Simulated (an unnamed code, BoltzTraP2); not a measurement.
# Carriers in LuGaP2 (invented, CuAu-ordered zincblende type)

Wanted: the gap, valleys, effective masses and constant-relaxation-time transport of LuGaP2 (invented, CuAu-ordered zincblende type).

Method: DFT PBEsol, scalar-relativistic, plane waves, PAW, in the unnamed code.

This is a report of a sequence of runs, with most program output left out.

## Step 1: Starting point

The structure is tetragonal, space group P-4m2 (No. 115). The conventional cell has a = 4.319 Å, b = 4.319 Å, c = 6.108 Å, α = 90.00°, β = 90.00°, γ = 90.00°. Nearest to Ga lie 4 P at 2.65 Å. Lu has 4 P at 2.65 Å nearest. P has 2 Ga at 2.65 Å and 2 Lu at 2.65 Å nearest. Farther neighbours are not listed.

Structure file:

```cif
data_structure
_symmetry_space_group_name_H-M 'P-4m2'
_symmetry_Int_Tables_number 115
_cell_length_a 4.3193
_cell_length_b 4.3193
_cell_length_c 6.1084
_cell_angle_alpha 90.000
_cell_angle_beta 90.000
_cell_angle_gamma 90.000
_cell_volume 113.96
loop_
_atom_site_label
_atom_site_type_symbol
_atom_site_symmetry_multiplicity
_atom_site_Wyckoff_symbol
_atom_site_fract_x
_atom_site_fract_y
_atom_site_fract_z
_atom_site_occupancy
Ga1 Ga 1 a 0.00000 0.00000 0.00000 1
Lu1 Lu 1 c 0.50000 0.50000 0.50000 1
P1 P 2 g 0.00000 0.50000 0.25000 1
```

## Step 2: A first look on a coarse mesh

A cheap first run: it tells metal from semiconductor and sets the mesh and the occupations of what follows.

Contents of input.yaml:

```yaml
crystal:
  lattice:
    - [4.31927, 0.0, 0.0]
    - [0.0, 4.31927, 0.0]
    - [0.0, 0.0, 6.10837]
  atoms:
    - { symbol: Ga, position: [0.0, 0.0, 0.0] }
    - { symbol: Lu, position: [0.5, 0.5, 0.5] }
    - { symbol: P, position: [0.0, 0.5, 0.25] }
    - { symbol: P, position: [0.5, 0.0, 0.75] }
kpoints:
  mp_grid: { grid: [4, 4, 4] }
hamiltonian:
  xc: pbesol
scf:
  occupations: { method: gaussian, width: 0.1 }
output:
  forces: true
  stress: true
  eigenvalues: true
```

The run is started by

```sh
> dft run input.yaml --threads 2 --pin off --max-ram 5120MiB --backend cpu --events-out ev --progress --plain --runs-dir out
```

Elapsed: 1.2 s, on 2 threads of AMD EPYC 9R45, shared host; peak memory 0.43 GiB; 2.2 s of CPU time.

A gap read on the k-mesh alone can miss the band edges.

Numbers from this step:

| Quantity | Value |
| --- | --- |
| free energy | -19836.2377 eV |
| pressure | -6.215 GPa |
| energy per atom | -4959.0594 eV |
| volume per atom | 28.49 Å³ |
| VBM k | 0, 0, -0.5 |
| CBM k | 0, 0, 0 |
| gap on the ground-state mesh | 0.3793 eV |
| direct gap on the ground-state mesh | 0.7244 eV |

Force by atom:

```
atom  x (eV/Å)  y (eV/Å)  z (eV/Å)  size
 Ga1      0.00      0.00      0.00  0.00
 Lu2      0.00      0.00      0.00  0.00
  P3      0.00      0.00     -1.19  1.19
  P4      0.00      0.00      1.19  1.19
```

The cell starts stretched (-6.2 GPa), and the mesh shows a gap of 0.38 eV.

## Step 3: Rough relaxation

The start is far from rest, so a rough relaxation on the coarse mesh comes first.

Changes to input.yaml since step 2:

```diff
@@ -11,3 +11,3 @@
 kpoints:
-  mp_grid: { grid: [4, 4, 4] }
+  mp_grid: { grid: [6, 6, 4] }
 hamiltonian:
@@ -20 +20,6 @@
   eigenvalues: true
+relax:
+  adjacent_minimum: "off"
+  f_tol: 0.05
+  max_steps: 80
+  cell: { stress_tol: 0.5 }
```

Wall time 8.7 s (2 threads); peak memory 0.49 GiB.

Step by step:

```
step  energy less that of the first step (eV)  largest force component (eV/Å)  pressure (GPa)  volume (Å³)
   1                                   0.0000                          1.2030           -6.24       113.96
   2                                  -0.6069                          0.2213           -2.41       100.86
   3                                  -0.6449                          0.1226            2.31        94.02
   4                                  -0.6681                          0.0049            0.03        96.81
  5*                                  -0.6657                          0.0054            0.01        96.81
```

Relaxation steps marked * repeat the geometry before them on a plane-wave basis chosen anew for their cell, so energy and pressure can jump there.

Forces are held to the 8 operations that the run works with; a distortion that breaks them can't arise in this run.

```
conventional cell, symmetrised  before  after   change
                         a (Å)   4.319  4.027   -6.8 %
                         b (Å)   4.319  4.027   -6.8 %
                         c (Å)   6.108  5.970   -2.3 %
              volume (Å³/atom)   28.49  24.20  -15.0 %
```

The atoms that moved most (Å, as changes of fractional coordinates times the final cell):

```
atom     dx     dy      dz  length
  P3  0.000  0.000  -0.180   0.180
  P4  0.000  0.000   0.180   0.180
```

This step gave:

- free energy: -19836.9387 eV
- energy at zero smearing: -19836.9386 eV
- pressure: 0.01463 GPa
- energy per atom: -4959.2346 eV
- volume per atom: 24.20 Å³
- CBM k: -0.5, -0.5, 0
- gap on the ground-state mesh: 0.2809 eV
- direct gap on the ground-state mesh: 0.6422 eV

The relaxation ends with a largest force component of 0.0054 eV/Å and a pressure of 0.01 GPa.

## Step 4: Relaxing the structure

Gaps and masses hang on the geometry, which is therefore relaxed at this level first.

Contents of input.yaml:

```yaml
crystal:
  lattice:
    - [4.0269571867, 0.0, 0.0]
    - [0.0, 4.0269571867, 0.0]
    - [0.0, 0.0, 5.9699363967]
  atoms:
    - { symbol: Ga, position: [0.0, 0.0, 0.0] }
    - { symbol: Lu, position: [0.5, 0.5, 0.5] }
    - { symbol: P, position: [0.0, 0.5, 0.219929592] }
    - { symbol: P, position: [0.5, 0.0, 0.780070408] }
kpoints:
  mp_grid: { grid: [10, 10, 6] }
hamiltonian:
  xc: pbesol
scf:
  occupations: { method: gaussian, width: 0.01 }
output:
  forces: true
  stress: true
  eigenvalues: true
relax:
  adjacent_minimum: "off"
  f_tol: 0.005
  max_steps: 80
  cell: { stress_tol: 0.05 }
```

The job ended after 15 s (2 threads; peak memory 0.58 GiB; 29 s of CPU time).

Relaxation path:

```
step  energy less that of the first step (eV)  largest force component (eV/Å)  pressure (GPa)  volume (Å³)
   1                                   0.0000                          0.0066            0.01        96.81
   2                                  -0.0008                          0.0070           -0.06        96.82
   3                                  -0.0008                          0.0018            0.00        96.72
  4*                                  -0.0008                          0.0018            0.00        96.72
```

Relaxation steps marked * repeat the geometry before them on a plane-wave basis chosen anew for their cell, so energy and pressure can jump there.

Forces are held to the 8 operations that the run works with; a distortion that breaks them can't arise in this run.

```
conventional cell, symmetrised  before  after  change
                         a (Å)   4.027  4.014  -0.3 %
                         b (Å)   4.027  4.014  -0.3 %
                         c (Å)   5.970  6.004  +0.6 %
              volume (Å³/atom)   24.20  24.18  -0.1 %
```

The relaxed structure:

```cif
data_structure
_symmetry_space_group_name_H-M 'P 1'
_symmetry_Int_Tables_number 1
_cell_length_a 4.0136
_cell_length_b 4.0136
_cell_length_c 6.0042
_cell_angle_alpha 90.000
_cell_angle_beta 90.000
_cell_angle_gamma 90.000
_cell_volume 96.72
loop_
_atom_site_label
_atom_site_type_symbol
_atom_site_fract_x
_atom_site_fract_y
_atom_site_fract_z
_atom_site_occupancy
Ga1 Ga 0.00000 0.00000 0.00000 1
Lu2 Lu 0.50000 0.50000 0.50000 1
P3 P 0.00000 0.50000 0.21982 1
P4 P 0.50000 0.00000 0.78018 1
```

Numbers from this step:

```
free energy                         : -19836.9472 eV
pressure                            : 0.001304 GPa
energy per atom                     : -4959.2368 eV
volume per atom                     : 24.18 Å³
gap on the ground-state mesh        : 0.2274 eV
direct gap on the ground-state mesh : 0.6209 eV
```

## Step 5: Tight relaxation

The runs that follow take small differences, which need a base closer to rest than an ordinary relaxation gives.

Contents of input.yaml:

```yaml
crystal:
  lattice:
    - [4.0135744459, 0.0, 0.0]
    - [0.0, 4.0135744459, 0.0]
    - [0.0, 0.0, 6.0042149876]
  atoms:
    - { symbol: Ga, position: [0.0, 0.0, 0.0] }
    - { symbol: Lu, position: [0.5, 0.5, 0.5] }
    - { symbol: P, position: [0.0, 0.5, 0.2198174748] }
    - { symbol: P, position: [0.5, 0.0, 0.7801825252] }
kpoints:
  mp_grid: { grid: [10, 10, 6] }
hamiltonian:
  xc: pbesol
scf:
  occupations: { method: gaussian, width: 0.01 }
output:
  forces: true
  stress: true
  eigenvalues: true
  write_density: true
  write_potential: true
  elf: true
  volumetric_format: npy
relax:
  adjacent_minimum: "off"
  f_tol: 0.001
  max_steps: 60
  cell: { stress_tol: 0.01 }
```

It took 17 s on 2 threads; peak memory 0.57 GiB.

Little changed from the start: no atom moved by 0.005 Å and no cell edge by 0.1 %.

This step gave:

- pressure: -5.31e-4 GPa
- direct gap on the ground-state mesh: 0.6210 eV

Valence density in the ac plane at fractional y = 0.000, with atoms of Ga and P within 0.2 Å of it. It is the smooth field of the valence electrons, not physical close to the nuclei.

Ten steps, logarithmic in the rise over the least value, from '0' (0 e/Å³) to '9' (41 e/Å³), each cell a mean:
```
86311111111147
53211111111124
11111211221111
00112100121100
00011100111100
00001111111000
00001122111000
00000111110000
00000000000000
00000000000000
00000000000000
00000000000000
00000000000000
00000000000000
00000000000000
00000000000000
11000000000001
32100000000012
76210000000146
98310000001158
```
Columns run along a (4.0 Å), rows up along c (6.0 Å). Atoms in or near the plane, at fractional coordinates: Ga at (0.00, 0.00), P at (0.50, 0.78).

ELF in the ac plane at fractional y = 0.000, with atoms of Ga and P within 0.2 Å of it. It is the smooth field of the valence electrons, not physical close to the nuclei.

Ten even steps from '_' (0.01) to '@' (0.86), each cell a mean:
```
____::--##%%%%%%%%%%++--..__
....--++@@@@%%%%@@@@%%==::..
::::==%%@@@@==::**@@@@##--::
::--**%%@@**____::##@@%%++--
::--**##%%==______++%%##==::
..::==**##**--::==####**--..
__..--**%%%%%%%%%%%%##++::..
____::++##%%@@@@@@%%**==..__
____..--**%%@@@@%%##++--..__
______..==++####**++--..____
________..--====--::..______
____________......__________
____________________________
____________________________
......________________......
::::::..____________....::::
::::::::..__________..::::::
..::::::::..______..::::::::
____::::----::::::--::::..__
::__..::==++++++++++--::..__
```
Columns run along a (4.0 Å), rows up along c (6.0 Å). Atoms in or near the plane, at fractional coordinates: Ga at (0.00, 0.00), P at (0.50, 0.78).

Electrostatic potential energy in the ac plane at fractional y = 0.000, with atoms of Ga and P within 0.2 Å of it. With pseudopotentials it is smooth inside the atoms' cores, unlike the true potential.

Ten even steps from '0' (-49 eV) to '9' (12 eV), each cell a mean:
```
55578988898655
55688765688765
67887410258877
88986100037898
99986100027999
99997400158999
99998754679999
99999988899999
99999999999999
99999999999999
99999999999999
99999999999999
99999999999999
99999999999999
99999999999999
99999999999999
78899999999987
56789999999865
55679999998755
55579999998655
```
Columns run along a (4.0 Å; values clipped at the 3rd and 97th percentile), rows up along c (6.0 Å). Atoms in or near the plane, at fractional coordinates: Ga at (0.00, 0.00), P at (0.50, 0.78).

## Step 6: Bands over the whole zone

Transport needs the bands over the whole zone. They are solved at fixed density on 14×14×10 points, with empty bands.

Contents of input.yaml:

```yaml
crystal:
  lattice:
    - [4.0135531213, 0.0, 0.0]
    - [0.0, 4.0135531213, 0.0]
    - [0.0, 0.0, 6.0043446833]
  atoms:
    - { symbol: Ga, position: [0.0, 0.0, 0.0] }
    - { symbol: Lu, position: [0.5, 0.5, 0.5] }
    - { symbol: P, position: [0.0, 0.5, 0.2197950961] }
    - { symbol: P, position: [0.5, 0.0, 0.7802049039] }
kpoints:
  mp_grid: { grid: [10, 10, 6] }
  band_path:
    path:
      - [[0.0, 0.0, 0.0], [0.0, 0.5, 0.0], [0.5, 0.5, 0.0], [0.0, 0.0, 0.0], [0.0, 0.0, 0.5], [0.0, 0.5, 0.5], [0.5, 0.5, 0.5], [0.0, 0.0, 0.5]]
      - [[0.0, 0.5, 0.0], [0.0, 0.5, 0.5]]
      - [[0.5, 0.5, 0.0], [0.5, 0.5, 0.5]]
    npoints: 8
hamiltonian:
  xc: pbesol
scf:
  occupations: { method: gaussian, width: 0.01 }
  n_extra_bands: 10
output:
  eigenvalues: true
  boltztrap: { nscf_kmesh: [14, 14, 10] }
checkpoint:
  read: start.run
  write: ck
  compress: false
  write_wavefunctions: false
  write_every: 100000
```

The job ended after 12 s (2 threads; peak memory 0.66 GiB).

The electronic bands at the labelled points (eV, zero at the Fermi level of the run; v1 is the highest filled band, c1 the lowest empty one):

```
    point     v4     v3     v2     v1    c1    c2    c3    c4
        Γ  -1.75  -1.12  -0.75  -0.75  0.37  1.19  3.28  4.10
  halfway  -1.75  -1.57  -1.18  -0.65  1.19  2.81  3.53  3.74
        X  -2.09  -1.75  -1.38  -0.56  2.22  2.32  3.17  3.35
  halfway  -2.57  -2.08  -1.73  -0.59  1.05  1.51  2.51  4.48
        M  -2.51  -2.06  -2.06  -0.51  0.11  1.70  1.70  4.28
  halfway  -2.74  -2.13  -1.27  -0.65  1.94  2.03  2.33  4.42
        Γ  -1.75  -1.12  -0.75  -0.75  0.37  1.19  3.28  4.10
  halfway  -1.95  -1.69  -0.41  -0.41  0.93  1.52  3.47  4.12
        Z  -2.08  -2.08  -0.11  -0.11  1.98  2.17  2.67  2.84
  halfway  -1.77  -1.40  -0.89  -0.30  1.29  2.72  3.12  3.16
        R  -1.30  -1.27  -1.00  -0.65  1.18  2.50  3.11  4.21
  halfway  -3.04  -1.47  -1.44  -1.05  1.77  2.67  2.68  3.98
        A  -2.15  -2.04  -2.04  -1.83  1.95  1.95  2.63  4.23
  halfway  -2.58  -1.86  -1.03  -0.60  1.81  2.25  2.85  4.59
        Z  -2.08  -2.08  -0.11  -0.11  1.98  2.17  2.67  2.84
jump to X  -2.09  -1.75  -1.38  -0.56  2.22  2.32  3.17  3.35
  halfway  -1.55  -1.42  -1.33  -0.61  1.62  2.67  2.86  3.77
        R  -1.30  -1.27  -1.00  -0.65  1.18  2.50  3.11  4.21
jump to M  -2.51  -2.06  -2.06  -0.51  0.11  1.70  1.70  4.28
  halfway  -2.75  -2.05  -2.05  -1.02  1.15  1.82  1.82  4.34
        A  -2.15  -2.04  -2.04  -1.83  1.95  1.95  2.63  4.23
```

The path shows an indirect gap of 0.23 eV (valence top at Z, conduction bottom at M). The least direct gap is 0.62 eV.

## Step 7: Curvature at the band edges

The curvature is taken from levels at small steps around each extremum, in 13 directions and at two step lengths.

input.yaml, the sections that differ from step 6:

```yaml
kpoints:
  mp_grid: { grid: [10, 10, 6] }
output:
  eigenvalues: true
  eigenstates:
    kpoints:
      - [-0.5, -0.5, 0.0]
      - [-0.494889785, -0.5, 0.0]
      - [-0.5, -0.494889785, 0.0]
      - [-0.5, -0.5, 0.007644969]
      - [-0.496386533, -0.496386533, 0.0]
      - [-0.496386533, -0.503613467, 0.0]
      - [-0.496386533, -0.5, 0.005405809]
      - [-0.496386533, -0.5, -0.005405809]
      [... 204 more points cut here ...]
# crystal, hamiltonian, scf, checkpoint: as in step 6
```

The job ended after 12 s (2 threads; peak memory 0.66 GiB).

This step gave:

```
gap                             : 0.2274 eV
least direct gap at the extrema : 0.621 eV
```

Principal masses from central differences at 0.008 and 0.03 1/Å; none where several bands meet, where no mass tensor could be fitted or where the gap at the point is too small for a parabola. Band extrema:

```
      band  point    k1    k2    k3  valleys in the zone  degeneracy  E - E_VBM (eV)  direct gap there (eV)  m1 (m_e)  m2 (m_e)  m3 (m_e)  DOS mass of one valley (m_e)  conductivity mass (m_e)  non-parabolicity (1/eV)
conduction      M  -0.5  -0.5     0                    1           1          0.2274                  0.621     0.197     0.651     0.651                         0.437                    0.368                        -
conduction      Γ     0     0     0                    1           1          0.4806                  1.113     0.152     0.152     0.397                          0.21                    0.192                        -
   valence      Z     0     0  -0.5                    1           2               0                  2.095         -         -         -                             -                        -                        -
   valence      M  -0.5  -0.5     0                    1           1         -0.3936                  0.621     0.441      8.72      8.72                          3.22                      1.2                        -
```

Cartesian directions of the cell. Directional masses, by row:

```
      band  point  branch from the edge  offset from the edge (eV)  m along 100 (m_e)  m along 010 (m_e)  m along 001 (m_e)  m along 110 (m_e)  m along 101 (m_e)  m along 011 (m_e)  m along 111 (m_e)
conduction      M                     1                          0              0.651              0.651              0.197              0.651              0.302              0.302              0.368
conduction      Γ                     1                          0              0.153              0.153              0.397              0.152              0.221              0.221              0.192
   valence      Z                     1                          0               2.93               2.93              0.721               1.71               1.16               1.16               1.17
   valence      Z                     2                          0              0.347              0.347              0.721              0.379              0.468              0.468               0.45
   valence      M                     1                          0                8.6                8.6               0.44               8.64               0.84               0.84                1.2
```

Band alignment, in eV, zero at the valence-band maximum:

```
              energy (eV)
conduction M         0.23
conduction Γ         0.48
   valence Z         0.00
   valence Z         0.00
   valence M        -0.39
```

The refined gap is 0.227 eV, within a few meV of the value on the ground-state mesh. Spin–orbit coupling is left out, and with these heavy atoms it can move the edges and change the masses.

(Continued in part 2 of 3.)

[Launcher and loader lines and one remark on files are left out of these logs.]

[Logs are printed without paths, hosts, clocks, repeated set-up lines and the standing remarks that a program may print on its own settings, such as how far it seeks lower states.]

[Hosts, paths, dates, database ids (printed as entryN), source tags and the programs' standing remarks are cut or masked in the printed files.]
